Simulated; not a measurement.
# H on Ti(0001), fcc start, 2x2 cell: photoemission fingerprints

What would XPS and UPS show for H on Ti(0001), fcc start, 2x2 cell?

Method: DFT, PBE, plane-wave PAW, default files, scalar-relativistic.

## 1. The structure

The cell holds 4 atoms: 4 Ti. Its edges and angles: a = 2.940 Å, b = 2.940 Å, c = 21.975 Å, α = 90.0°, β = 90.0°, γ = 60.0°. It derives from Ti. Vacuum lies along c.

## 2. The clean face

The clean face is the reference for what the added atoms change.

File input.yaml:

```yaml
crystal:
  lattice:
    - [2.94, 0.0, 0.0]
    - [1.47, 2.5461146871, 0.0]
    - [0.0, 0.0, 21.975]
  atoms:
    - { symbol: Ti, position: [0.0, 0.0, 0.658703072] }
    - { symbol: Ti, position: [0.666666667, 0.666666667, 0.552901024] }
    - { symbol: Ti, position: [0.0, 0.0, 0.447098976] }
    - { symbol: Ti, position: [0.666666667, 0.666666667, 0.341296928] }
kpoints:
  mp_grid: { grid: [18, 18, 1] }
scf:
  occupations: { method: fermi_dirac, width: 0.05 }
  n_extra_bands: 12
hamiltonian:
  xc: pbe
  pseudopotentials: { kind: paw }
output:
  forces: true
  write_potential: true
  volumetric_format: []
  dos:
    projected: true
    de: 0.05
    e_range: [-30, 12]
    method: { smearing: { sigma: 0.1, scheme: gaussian } }
efield:
  axis: 3
  dipole_correction: true
relax:
  f_tol: 0.03
  max_steps: 50
  constraints: [{ sites: [2, 3] }]
```

Command:

```console
dft run input.yaml --threads 4 --pin off --max-ram 20480MiB --backend cpu --events-out ev --progress --plain --runs-dir out
```

Numbers of over 12 decimals in the logs are rounded to 6 here.

The program printed:

```text
scf.n_extra_bands = 12 over 24 filled bands (N_el = 48.0): the run solves 36 bands
Engine: dft, aarch64-unknown-linux-gnu
Pseudopotentials: kind: paw
Pseudopotential: Ti, paw, valence charge 12, recommended cutoff 420 eV (normal), Ti.paw
Functional definition: PBE
  parameter kappa = 0.804
  parameter beta = 0.066725
  exchange = pbe_x(kappa = kappa, mu = beta*pi^2/3)
  correlation = pbe_c(beta = beta)
Crystal: 4 atoms, lattice volume = 164.496 Å³
Basis set: ecut = 420 eV, 3169 PW (Γ), exchange–correlation on 40×40×300 points (8 copies of the dense FFT grid, shifted against one another)
Bands: 36, of which v1, the nominal top of the filled ones, is band 24 counted from 1 (23 counted from 0)
Symmetry: 6 space group operations
k-points: 37 of 324 (time reversal used)
Non-local potential: Ti, projectors of the file, l = 0: 3, l = 1: 2, l = 2: 3, l = 3: 1
PAW form: soft (Blöchl's): semilocal exchange-correlation on the pseudo side does not see the compensation charge
PAW one-centre angular grid: Ti, 590 points (default); XC on 64 Gauss nodes
Initial density: superposition of atomic densities (neutral atoms: chi_scale 0, normalization atom), corrected by the library's trained network
Initial wavefunctions: pseudopotential atomic-orbital guess
Functional: x = pbe(κ = 0.804, μ = 0.219515), c = pbe(β = 0.066725)
SCF iter   1: F=—  HF=-9996.753415 eV  |F-HF|=—  |Δ(HF+E_count)|=         —  Δρ=7.39e-3  dr2=4.71e-1  ethr=1.77e-3  p=0.000 e·Å  D=1.28e-13 V/Å  ΔV_dip=-0.00 eV  dr2_dipole=6.08e-8  V_vac-E_F(+/−)=4.13/4.13 eV  ⟨swp⟩=6.5  Hψ=5694  notcnv=0  defer=11
efield: sawtooth ramp at fractional position 0.9500 (placed from the atoms, in the widest stretch of the axis that holds none; the zero of the levels goes with the place), width 0.1000; the density the first Hamiltonian is built on has a dipole p = 0.000 e·Å; the dipole correction subtracts the counter field D = 1.28e-13 V/Å, which shifts the + side's vacuum level by -0.00 eV against the − side's; the planar-averaged density in the ramp window peaks in size at 1.7e-4 e/Å³
preconditioner: auto → LDOS  [metal: Δε(μ)=0.007 eV  Ē_g=3.047 eV  σ=0.050 eV  W_gap=0.03  n_scr=14 (ndim 8)  ℏωp=11.6 eV  f_vac=0.495  D(μ)=8.64/eV (n_scr^D=98)  β→1.0]
SCF iter   2: F=—  HF=-9996.743258 eV  |F-HF|=—  |Δ(HF+E_count)|=   1.02e-2  Δρ=2.68e-3  dr2=3.00e-2  ethr=9.82e-4  p=-0.000 e·Å  D=-4.58e-5 V/Å  ΔV_dip=0.00 eV  dr2_dipole=7.87e-6  V_vac-E_F(+/−)=4.40/4.40 eV  ⟨swp⟩=2.0  Hψ=1845  notcnv=0  defer=31
SCF iter   3: F=—  HF=-9996.742979 eV  |F-HF|=—  |Δ(HF+E_count)|=   2.80e-4  Δρ=9.14e-4  dr2=3.90e-3  ethr=6.25e-5  p=-0.000 e·Å  D=-7.92e-6 V/Å  ΔV_dip=0.00 eV  dr2_dipole=1.12e-5  V_vac-E_F(+/−)=4.40/4.40 eV  ⟨swp⟩=2.1  Hψ=1927  notcnv=0  defer=52
SCF iter   4: F=—  HF=-9996.742847 eV  |F-HF|=—  |Δ(HF+E_count)|=   1.32e-4  Δρ=2.48e-4  dr2=1.25e-4  ethr=8.13e-6  p=-0.000 e·Å  D=-2.11e-5 V/Å  ΔV_dip=0.00 eV  dr2_dipole=7.88e-9  V_vac-E_F(+/−)=4.43/4.43 eV  ⟨swp⟩=2.0  Hψ=1555  notcnv=0  defer=48
SCF iter   5: F=—  HF=-9996.742906 eV  |F-HF|=—  |Δ(HF+E_count)|=   5.91e-5  Δρ=1.31e-4  dr2=5.36e-5  ethr=2.60e-7  p=0.000 e·Å  D=1.00e-5 V/Å  ΔV_dip=-0.00 eV  dr2_dipole=4.11e-7  V_vac-E_F(+/−)=4.45/4.45 eV  ⟨swp⟩=3.2  Hψ=2342  notcnv=0  defer=48
SCF iter   6: F=-9996.742905 eV  HF=-9996.742913 eV  |F-HF|=8.31e-6  |Δ(HF+E_count)|=   7.38e-6  Δρ=4.91e-5  dr2=1.25e-5  ethr=4.69e-8  p=0.000 e·Å  D=3.30e-6 V/Å  ΔV_dip=-0.00 eV  dr2_dipole=3.25e-8  V_vac-E_F(+/−)=4.46/4.46 eV  ⟨swp⟩=12.7  Hψ=9966  notcnv=0
SCF 1 converged in 6 iterations: F = -9996.742905 eV  dr2 = 1.25e-5
  greatest PAW one-centre occupation: 0.999 electrons in one spin orbital (limit 2), on the Ti atom at site 1 (counted from 0), in its partial waves of l = 0
relax step   1: F+E_penalty+E_count = -9996.74290489 eV  Δ(F+E_penalty+E_count) = +0.000e0 eV  max|allowed force component| = 7.012e-1 eV/Å  Δτ_max = 0.0000 Å  (6 SCF iters, dr2 threshold 2.25e-5 eV, accepted)
Initial density: handed on by an earlier stage of this run
Initial wavefunctions: those handed on with the density
SCF iter   1: F=—  HF=-9996.941473 eV  |F-HF|=—  |Δ(HF+E_count)|=         —  Δρ=1.61e-2  dr2=4.30e0  ethr=3.10e-3  p=0.000 e·Å  D=3.55e-6 V/Å  ΔV_dip=-0.00 eV  dr2_dipole=9.71e-1  V_vac-E_F(+/−)=4.48/4.48 eV  ⟨swp⟩=4.5  Hψ=3710  notcnv=0  defer=2
efield: sawtooth ramp at fractional position 0.9500 (handed on by an earlier solve), width 0.1000; the density the first Hamiltonian is built on has a dipole p = 0.000 e·Å; the dipole correction subtracts the counter field D = 3.55e-6 V/Å, which shifts the + side's vacuum level by -0.00 eV against the − side's; the planar-averaged density in the ramp window peaks in size at 1.4e-5 e/Å³
preconditioner: auto → LDOS  [metal: Δε(μ)=0.006 eV  Ē_g=3.138 eV  σ=0.050 eV  W_gap=0.03  n_scr=14 (ndim 8)  ℏωp=11.6 eV  f_vac=0.503  D(μ)=7.29/eV (n_scr^D=72)  β→1.0]
SCF iter   2: F=—  HF=-9996.822129 eV  |F-HF|=—  |Δ(HF+E_count)|=   1.19e-1  Δρ=8.09e-3  dr2=4.53e-1  ethr=3.10e-3  p=0.013 e·Å  D=1.38e-2 V/Å  ΔV_dip=-0.30 eV  dr2_dipole=5.73e-3  V_vac-E_F(+/−)=4.17/4.47 eV  ⟨swp⟩=2.0  Hψ=2274  notcnv=0  defer=43
SCF iter   3: F=—  HF=-9996.785843 eV  |F-HF|=—  |Δ(HF+E_count)|=   3.63e-2  Δρ=2.53e-3  dr2=6.08e-2  ethr=9.43e-4  p=0.006 e·Å  D=7.08e-3 V/Å  ΔV_dip=-0.16 eV  dr2_dipole=1.10e-2  V_vac-E_F(+/−)=4.33/4.48 eV  ⟨swp⟩=2.1  Hψ=1999  notcnv=0  defer=43
SCF iter   4: F=—  HF=-9996.780992 eV  |F-HF|=—  |Δ(HF+E_count)|=   4.85e-3  Δρ=8.99e-4  dr2=1.02e-2  ethr=1.27e-4  p=0.007 e·Å  D=7.43e-3 V/Å  ΔV_dip=-0.16 eV  dr2_dipole=3.84e-3  V_vac-E_F(+/−)=4.32/4.49 eV  ⟨swp⟩=2.1  Hψ=1990  notcnv=0  defer=43
SCF iter   5: F=—  HF=-9996.780998 eV  |F-HF|=—  |Δ(HF+E_count)|=   6.00e-6  Δρ=1.95e-4  dr2=1.81e-4  ethr=2.13e-5  p=0.007 e·Å  D=7.32e-3 V/Å  ΔV_dip=-0.16 eV  dr2_dipole=5.32e-5  V_vac-E_F(+/−)=4.33/4.49 eV  ⟨swp⟩=1.1  Hψ=1335  notcnv=0  defer=43
SCF iter   6: F=—  HF=-9996.781011 eV  |F-HF|=—  |Δ(HF+E_count)|=   1.26e-5  Δρ=7.77e-5  dr2=3.08e-5  ethr=3.76e-7  p=0.006 e·Å  D=7.14e-3 V/Å  ΔV_dip=-0.16 eV  dr2_dipole=5.99e-6  V_vac-E_F(+/−)=4.33/4.49 eV  ⟨swp⟩=2.0  Hψ=1610  notcnv=0  defer=43
SCF iter   7: F=-9996.781017 eV  HF=-9996.781017 eV  |F-HF|=1.08e-7  |Δ(HF+E_count)|=   6.52e-6  Δρ=2.86e-5  dr2=2.25e-6  ethr=6.40e-8  p=0.006 e·Å  D=7.01e-3 V/Å  ΔV_dip=-0.15 eV  dr2_dipole=4.69e-7  V_vac-E_F(+/−)=4.34/4.49 eV  ⟨swp⟩=14.6  Hψ=10047  notcnv=0
SCF 2 converged in 7 iterations: F = -9996.781017 eV  dr2 = 2.25e-6
  greatest PAW one-centre occupation: 0.999 electrons in one spin orbital (limit 2), on the Ti atom at site 2 (counted from 0), in its partial waves of l = 0
relax step   2: F+E_penalty+E_count = -9996.78101739 eV  Δ(F+E_penalty+E_count) = -3.811e-2 eV  max|allowed force component| = 4.815e-1 eV/Å  Δτ_max = 0.1362 Å  (7 SCF iters, dr2 threshold 3.07e-5 eV, accepted)
iter 1 solved again at ethr=1.00e-3 eV; its pass at ethr=3.10e-3 eV (dr2=4.80e-1 eV) is discarded
SCF iter   1: F=—  HF=-9996.820017 eV  |F-HF|=—  |Δ(HF+E_count)|=         —  Δρ=5.96e-3  dr2=3.96e-1  ethr=1.00e-3  p=0.006 e·Å  D=7.01e-3 V/Å  ΔV_dip=-0.15 eV  dr2_dipole=6.13e-3  V_vac-E_F(+/−)=4.33/4.48 eV  ⟨swp⟩=1.0  Hψ=4421  notcnv=0  defer=38
efield: sawtooth ramp at fractional position 0.9500 (handed on by an earlier solve), width 0.1000; the density the first Hamiltonian is built on has a dipole p = 0.006 e·Å; the dipole correction subtracts the counter field D = 7.01e-3 V/Å, which shifts the + side's vacuum level by -0.15 eV against the − side's; the planar-averaged density in the ramp window peaks in size at 1.4e-5 e/Å³
preconditioner: auto → LDOS  [metal: Δε(μ)=0.017 eV  Ē_g=3.079 eV  σ=0.050 eV  W_gap=0.09  n_scr=14 (ndim 8)  ℏωp=11.6 eV  f_vac=0.498  D(μ)=8.29/eV (n_scr^D=98)  β→1.0]
SCF iter   2: F=—  HF=-9996.802400 eV  |F-HF|=—  |Δ(HF+E_count)|=   1.76e-2  Δρ=3.08e-3  dr2=6.95e-2  ethr=8.25e-4  p=0.002 e·Å  D=2.10e-3 V/Å  ΔV_dip=-0.05 eV  dr2_dipole=2.28e-4  V_vac-E_F(+/−)=4.45/4.50 eV  ⟨swp⟩=2.1  Hψ=1820  notcnv=0  defer=38
SCF iter   3: F=—  HF=-9996.799607 eV  |F-HF|=—  |Δ(HF+E_count)|=   2.79e-3  Δρ=8.66e-4  dr2=5.60e-3  ethr=1.45e-4  p=0.004 e·Å  D=3.96e-3 V/Å  ΔV_dip=-0.09 eV  dr2_dipole=5.03e-5  V_vac-E_F(+/−)=4.40/4.49 eV  ⟨swp⟩=2.0  Hψ=1965  notcnv=0  defer=41
SCF iter   4: F=—  HF=-9996.799240 eV  |F-HF|=—  |Δ(HF+E_count)|=   3.67e-4  Δρ=2.70e-4  dr2=2.30e-4  ethr=1.17e-5  p=0.003 e·Å  D=3.58e-3 V/Å  ΔV_dip=-0.08 eV  dr2_dipole=6.99e-7  V_vac-E_F(+/−)=4.41/4.49 eV  ⟨swp⟩=2.0  Hψ=1606  notcnv=0  defer=43
SCF iter   5: F=-9996.799253 eV  HF=-9996.799252 eV  |F-HF|=8.50e-7  |Δ(HF+E_count)|=   1.22e-5  Δρ=7.43e-5  dr2=1.18e-5  ethr=3.02e-8  p=0.003 e·Å  D=3.50e-3 V/Å  ΔV_dip=-0.08 eV  dr2_dipole=8.53e-7  V_vac-E_F(+/−)=4.41/4.49 eV  ⟨swp⟩=13.4  Hψ=11234  notcnv=0
SCF 3 converged in 5 iterations: F = -9996.799253 eV  dr2 = 1.18e-5
relax step   3: F+E_penalty+E_count = -9996.79925278 eV  Δ(F+E_penalty+E_count) = -1.824e-2 eV  max|allowed force component| = 8.403e-3 eV/Å  Δτ_max = 0.0668 Å  (5 SCF iters, dr2 threshold 1.45e-5 eV, accepted)
[...]
relax step   4: F+E_penalty+E_count = -9996.79926024 eV  Δ(F+E_penalty+E_count) = -7.455e-6 eV  max|allowed force component| = 6.557e-3 eV/Å  Δτ_max = 0.0000 Å  (5 SCF iters, accepted)
SCF iter   1: F=—  HF=-9996.799573 eV  |F-HF|=—  |Δ(HF+E_count)|=         —  Δρ=1.06e-3  dr2=2.18e-2  ethr=1.32e-4  p=0.003 e·Å  D=3.56e-3 V/Å  ΔV_dip=-0.08 eV  dr2_dipole=5.05e-3  V_vac-E_F(+/−)=4.41/4.48 eV  ⟨swp⟩=2.0  Hψ=2252  notcnv=0  defer=9
efield: sawtooth ramp at fractional position 0.9500 (handed on by an earlier solve), width 0.1000; the density the first Hamiltonian is built on has a dipole p = 0.003 e·Å; the dipole correction subtracts the counter field D = 3.56e-3 V/Å, which shifts the + side's vacuum level by -0.08 eV against the − side's; the planar-averaged density in the ramp window peaks in size at 1.4e-5 e/Å³
preconditioner: auto → LDOS  [metal: Δε(μ)=0.007 eV  Ē_g=3.087 eV  σ=0.050 eV  W_gap=0.04  n_scr=14 (ndim 8)  ℏωp=11.6 eV  f_vac=0.498  D(μ)=8.12/eV (n_scr^D=86)  β→1.0]
SCF iter   2: F=—  HF=-9996.799272 eV  |F-HF|=—  |Δ(HF+E_count)|=   3.01e-4  Δρ=3.37e-4  dr2=7.20e-4  ethr=4.54e-5  p=0.004 e·Å  D=3.91e-3 V/Å  ΔV_dip=-0.09 eV  dr2_dipole=1.98e-5  V_vac-E_F(+/−)=4.40/4.48 eV  ⟨swp⟩=1.0  Hψ=1628  notcnv=0  defer=9
SCF iter   3: F=—  HF=-9996.799269 eV  |F-HF|=—  |Δ(HF+E_count)|=   3.01e-6  Δρ=1.31e-4  dr2=1.15e-4  ethr=1.50e-6  p=0.003 e·Å  D=3.72e-3 V/Å  ΔV_dip=-0.08 eV  dr2_dipole=1.20e-5  V_vac-E_F(+/−)=4.40/4.48 eV  ⟨swp⟩=1.4  Hψ=1306  notcnv=0  defer=9
SCF iter   4: F=—  HF=-9996.799264 eV  |F-HF|=—  |Δ(HF+E_count)|=   5.07e-6  Δρ=1.56e-5  dr2=1.77e-6  ethr=2.39e-7  p=0.003 e·Å  D=3.68e-3 V/Å  ΔV_dip=-0.08 eV  dr2_dipole=2.06e-7  V_vac-E_F(+/−)=4.40/4.48 eV  ⟨swp⟩=2.0  Hψ=1463  notcnv=0  defer=9
SCF iter   5: F=—  HF=-9996.799270 eV  |F-HF|=—  |Δ(HF+E_count)|=   6.51e-6  Δρ=9.76e-6  dr2=8.44e-7  ethr=2.08e-10  p=0.003 e·Å  D=3.64e-3 V/Å  ΔV_dip=-0.08 eV  dr2_dipole=2.13e-7  V_vac-E_F(+/−)=4.40/4.48 eV  ⟨swp⟩=11.9  Hψ=8592  notcnv=0
SCF iter   6: F=-9996.799270 eV  HF=-9996.799270 eV  |F-HF|=7.50e-9  |Δ(HF+E_count)|=   1.40e-8  Δρ=2.67e-6  dr2=2.35e-8  ethr=2.08e-10  p=0.003 e·Å  D=3.61e-3 V/Å  ΔV_dip=-0.08 eV  dr2_dipole=5.55e-9  V_vac-E_F(+/−)=4.41/4.48 eV  ⟨swp⟩=8.6  Hψ=7907  notcnv=0
SCF 5 converged in 6 iterations: F = -9996.799270 eV  dr2 = 2.35e-8
relax step   5: F+E_penalty+E_count = -9996.79927011 eV  Δ(F+E_penalty+E_count) = -9.870e-6 eV  max|allowed force component| = 5.147e-3 eV/Å  Δτ_max = 0.0064 Å  (6 SCF iters, accepted)
NSCF: frozen V_eff on 37 k-points
the band table was solved once a step of the walk had ended and its energy, with any forces and stress, was formed, with the checks that follow a solve (6389 applications of the Hamiltonian). They found nothing against the state; the energy, forces and stress were not computed again (output.eigenvalues in the input reference)
WARN: The output density's exchange-correlation potential varies sharply where the density is thin. Do not read a vacuum level from v_tot or v_xc, or from such a field of the output density. On a cell that repeats whose density bears no net charge and no dipole along the vacuum's axis use v_es (v_loc + v_h of the components); under efield.dipole_correction with no amplitude use v_es + v_field, which holds any externa [...]
SCF converged after 6 iterations
Free energy (F): -9996.799270 eV
Harris-Foulkes:  -9996.799270 eV  (|F-HF|=7.50e-9)
Internal energy: -9996.733023 eV  (E = F + TS)
E sigma→0 (E₀):  -9996.766147 eV
Entropy (-TS):   -0.066247 eV (-16.562 meV/atom)
Fermi energy:    3.239086 eV
Dipole field:    D = 0.003495 V/Å  (p = 0.003178 e·Å, saw-weighted, corrected)
Work function:   Φ+ = 4.4068 eV   Φ− = 4.4836 eV
Levels:          The Fermi level and band energies are counted from a zero that moves with the ramp; work functions are not
--- Per-component energies (eV) ---
  E_band       = -1115.332013
  E_kinetic    = 1086.479503
  E_local      = -38554.865985  (includes V_loc(G=0)·N_el)
  E_nonlocal   = 34.203734
  E_hartree    = 18743.723965
  E_xc         = -387.284996
  E_vxc        = -484.237307  (∫ρ·V_xc dr)
  E_paw        = -4190.839468  (= ΣΔE_a)
  E_vpaw       = -684.380514  (= ΣTr[D̂ρ^β])
  E_aug_tail   = 0.000476  (compensation charges beyond the density's cutoff)
  E_efield     = 0.000006  (sawtooth field / dipole correction)
  E_vefield    = -0.000485  (∫n·V_field dr)
  E_ewald      = 13271.849742
  E_smearing   = -0.066247  (= −TS)
  E_closure    = 0.000000  (closes the sum)
  Σ components = -9996.799270   (vs F -9996.799270, Δ=0.00e0)
--- Forces (eV/Å), atoms counted from 1 ---
  atom   1  Ti     0.00000000     0.00000000     0.00145657
  atom   2  Ti     0.00000000     0.00000000     0.00514724
  atom   3  Ti    -0.00000000     0.00000000    -0.61537143
  atom   4  Ti     0.00000000     0.00000000     0.60872950
  max |Σ_I F_I| component: 3.81e-5 eV/Å
--- Band table (eV; the first three rows and the last of 37) ---
  k-point 0: bands = [... 20 lower, 2.9799, 3.2280, 3.6801, 3.7355, 3.8833, 3.8833, 3.9562, 3.9562, ... 8 higher]
  k-point 1: bands = [... 20 lower, 2.9535, 3.2194, 3.5882, 3.6563, 3.8493, 3.9308, 3.9316, 4.0074, ... 8 higher]
  k-point 2: bands = [... 20 lower, 2.8570, 3.1426, 3.3605, 3.5544, 3.6995, 3.8114, 4.0037, 4.0618, ... 8 higher]
  k-point 36: bands = [... 20 lower, 2.0654, 2.4456, 2.5173, 3.1842, 3.1915, 3.3226, 3.3631, 3.5119, ... 8 higher]
--- Relaxed structure (5 steps of the walk, 5 accepted, 0 SCFs on fresh bases) ---
  F+E_penalty+E_count = -9996.79927011 eV   max|allowed force component| = 5.147e-3 eV/Å
  atoms:
    - { symbol: Ti, position: [0, 0.0, 0.655254] }
    - { symbol: Ti, position: [0.666667, 0.666667, 0.556889] }
    - { symbol: Ti, position: [0.0, 0.0, 0.447098976] }
    - { symbol: Ti, position: [0.666667, 0.666667, 0.341297] }
```

Wall time 25 s (4 threads of Arm Neoverse V1, shared host); peak memory 0.56 GiB.

Relaxation path:

| step | energy less that of the first step (eV) | largest force component (eV/Å) |
| --- | --- | --- |
| 1 | 0.0000 | 0.7012 |
| 2 | -0.0381 | 0.4815 |
| 3 | -0.0563 | 0.0084 |
| 4 | -0.0564 | 0.0066 |
| 5 | -0.0564 | 0.0051 |

Forces are held to the 6 operations that the run works with; a distortion that breaks them can't arise in this run.

The atoms that moved most (Å):

```csv
atom,dx,dy,dz,length
Ti2,0.000,0.000,0.088,0.088
Ti1,0.000,0.000,-0.076,0.076
```

Numbers from this step:

```yaml
free_energy: -9996.7993 eV
energy_at_zero_smearing: -9996.7661 eV
smearing_term_ts: 0.06625 eV
fermi_energy: 3.239 eV
symmetry_operations: 6
zero_of_energy: Fermi level
share_of_occupied_states_in_no_projected_shell: 0.0327 of the occupied states in the window
dos_at_the_fermi_level: 8.185 states/eV/cell
work_function_upper_face: 4.405 eV
work_function_lower_face: 4.484 eV
```

The DOS has structure finer than the step of the table below, so its rows give means over 0.5 eV, whole bins alone (the curve runs from -7.47 to 1.93 eV). Peaks (eV: height): total -1.68: 5.19, -0.78: 9.94, 0.82: 11.3; Ti 3d -1.68: 4.40, -0.78: 8.59, 0.82: 10.4, 1.23: 8.98; Ti 4s -4.28: 0.864, -3.08: 1.14, -2.58: 1.54, -2.27: 1.28; Ti 4p* -0.78: 0.538, 0.33: 0.686, 1.12: 0.568, 1.43: 0.414.

* holds the states left over by the projection beside any projected weight of its own. The DOS by E, zero at the Fermi level; means over each step; values in states/eV/cell:

| E (eV) | total | Ti 3d | Ti 4s | Ti 4p* |
| --- | --- | --- | --- | --- |
| -6.5 | 0 | 0 | 0 | 0 |
| -6.0 | 0.0242 | 5.5e-5 | 0.0239 | 2.5e-4 |
| -5.5 | 0.247 | 0.00113 | 0.242 | 0.00348 |
| -5.0 | 0.341 | 0.00626 | 0.328 | 0.00722 |
| -4.5 | 0.595 | 0.0243 | 0.556 | 0.0153 |
| -4.0 | 0.679 | 0.0523 | 0.607 | 0.0202 |
| -3.5 | 0.988 | 0.162 | 0.796 | 0.0302 |
| -3.0 | 1.42 | 0.414 | 0.961 | 0.0429 |
| -2.5 | 3.01 | 1.70 | 1.23 | 0.0745 |
| -2.0 | 4.67 | 3.54 | 1.01 | 0.127 |
| -1.5 | 4.37 | 3.83 | 0.401 | 0.140 |
| -1.0 | 6.42 | 5.78 | 0.355 | 0.291 |
| -0.5 | 5.68 | 4.89 | 0.485 | 0.304 |
| 0.0 | 7.60 | 6.52 | 0.541 | 0.546 |
| 0.5 | 8.76 | 7.83 | 0.351 | 0.578 |
| 1.0 | 9.71 | 8.84 | 0.348 | 0.517 |
| 1.5 | 5.17 | 4.70 | 0.167 | 0.305 |

This run's widths, added to any smearing of the DOS itself: Gaussian 0.35 eV, Lorentzian 0.05 eV plus 0.05 an eV of depth. Intensity against binding energy, zero at the Fermi level; values in % of the maximum within 13 eV:

| binding energy (eV) | 21.2 eV | 60 eV | 1253.6 eV | 1486.7 eV | 5414.7 eV |
| --- | --- | --- | --- | --- | --- |
| -1.0 | 0.844 | 0.880 | 0.954 | 0.991 | 0.966 |
| -0.5 | 2.24 | 2.39 | 2.36 | 2.42 | 2.03 |
| 0.0 | 51.4 | 57.5 | 50.9 | 51.2 | 36.8 |
| 0.5 | 77.9 | 82.5 | 78.5 | 78.9 | 55.4 |
| 1.0 | 90.9 | 93.4 | 86.3 | 85.4 | 48.8 |
| 1.5 | 60.4 | 59.2 | 62.4 | 63.1 | 47.9 |
| 2.0 | 54.4 | 51.9 | 70.3 | 74.9 | 89.7 |
| 2.5 | 28.1 | 26.2 | 52.1 | 59.0 | 99.0 |
| 3.0 | 9.35 | 9.02 | 31.4 | 37.7 | 80.1 |
| 3.5 | 4.11 | 4.15 | 22.4 | 27.7 | 64.2 |
| 4.0 | 1.88 | 1.88 | 16.0 | 20.1 | 48.8 |
| 4.5 | 1.11 | 1.14 | 13.2 | 16.7 | 41.7 |
| 5.0 | 0.617 | 0.621 | 8.47 | 10.8 | 27.2 |
| 5.5 | 0.379 | 0.371 | 5.61 | 7.15 | 18.2 |
| 6.0 | 0.226 | 0.222 | 1.86 | 2.34 | 5.76 |
| 6.5 | 0.159 | 0.157 | 0.668 | 0.817 | 1.84 |
| 7.0 | 0.126 | 0.124 | 0.411 | 0.495 | 1.06 |

(Continued in part 2 of 4.)

[Logs are printed without paths, hosts, clocks, repeated set-up lines and the standing remarks that a program may print on its own settings, such as how far it seeks lower states.]

[Hosts, paths, dates, database ids (printed as entryN), source tags and the programs' standing remarks are cut or masked in the printed files.]

[Maps of the electrostatic potential energy from the program leave out the sawtooth potential of an applied field or a dipole correction, so their vacuum need not be flat; work functions include it.]
